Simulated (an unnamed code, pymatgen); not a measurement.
**Powder indexing, worked**

The list is the powder pattern of one crystalline phase, taken with Cu Kα (mean) X-rays, λ = 1.54184 Å. Its formula is TiSb3. Its calculated density is 7.09 g/cm³.

Calculated pattern (pymatgen): kinematic powder X-ray diffraction, neutral independent atoms without anomalous dispersion, Lorentz-polarisation factor of an unpolarised beam without monochromator, no thermal factor. Listed are lines of intensity 0.5 or more between 0° and 80°.

```
2θ (°)      I
21.111    7.3
24.423    3.9
34.812  100.0
41.069    4.1
42.984    1.2
50.054   17.4
54.904    1.8
56.456    1.7
62.413   35.1
66.673    1.4
73.493   10.8
77.466    1.4
78.776    0.8
```

Q: What are the crystal system, the lattice parameters and the possible space groups?

Take 1/d² = (2 sin θ/λ)² for each line. The values are whole multiples N of one number, 0.018821 Å⁻², so the metric is cubic with N = h² + k² + l².

| 2θ (°) | 1/d² (Å⁻²) | N | hkl | a = d√N (Å) |
| --- | --- | --- | --- | --- |
| 21.111 | 0.05646 | 3 | 111 | 7.2891 |
| 24.423 | 0.07528 | 4 | 200 | 7.2893 |
| 34.812 | 0.15057 | 8 | 220 | 7.2892 |
| 41.069 | 0.20703 | 11 | 311 | 7.2892 |
| 42.984 | 0.22585 | 12 | 222 | 7.2892 |
| 50.054 | 0.30113 | 16 | 400 | 7.2892 |
| 54.904 | 0.35760 | 19 | 331 | 7.2892 |
| 56.456 | 0.37642 | 20 | 420 | 7.2892 |
| 62.413 | 0.45170 | 24 | 422 | 7.2892 |
| 66.673 | 0.50816 | 27 | 511, 333 | 7.2892 |
| 73.493 | 0.60226 | 32 | 440 | 7.2893 |
| 77.466 | 0.65872 | 35 | 531 | 7.2892 |
| 78.776 | 0.67755 | 36 | 442, 600 | 7.2892 |

Cell: a = 7.2892 Å; volume 387.3 Å³.

All indices obey h, k, l all odd or all even, so the lattice is face-centred (F). The space group sets no further condition on zones or rows. Absences alone leave F23, Fm-3, F432, F-43m and Fm-3m; intensities must choose among them.

Z = ρV/(1.6605 M) = 7.09 × 387.3/(1.6605 × 413.15) = 4.00, so Z = 4.

The pattern was computed from this structure, TiSb₃, Fm-3m (no. 225):

| site | atom | x | y | z |
| --- | --- | --- | --- | --- |
| 4b | Sb | 1/2 | 0 | 0 |
| 8c | Sb | 1/4 | 1/4 | 3/4 |
| 4a | Ti | 0 | 0 | 0 |

A made-up structure: cell and coordinates come from a PBE relaxation of a made-up starting structure.

Run times and hardware (TiSb3), all on 4 threads of Intel Xeon Platinum 8488C (Sapphire Rapids), shared host:

| program | run | level | atoms | k-mesh | cutoff | wall time |
| --- | --- | --- | --- | --- | --- | --- |
| pymatgen | X-ray powder pattern | – | – | – | – | 1.3 s |
| unnamed code | cell relaxation | PBE | 4 | 6×6×6 | 420 eV | 6 s |

[Logs are printed without paths, hosts, clocks, repeated set-up lines and the standing remarks that a program may print on its own settings, such as how far it seeks lower states.]

[A formula made up here can match a known compound.]
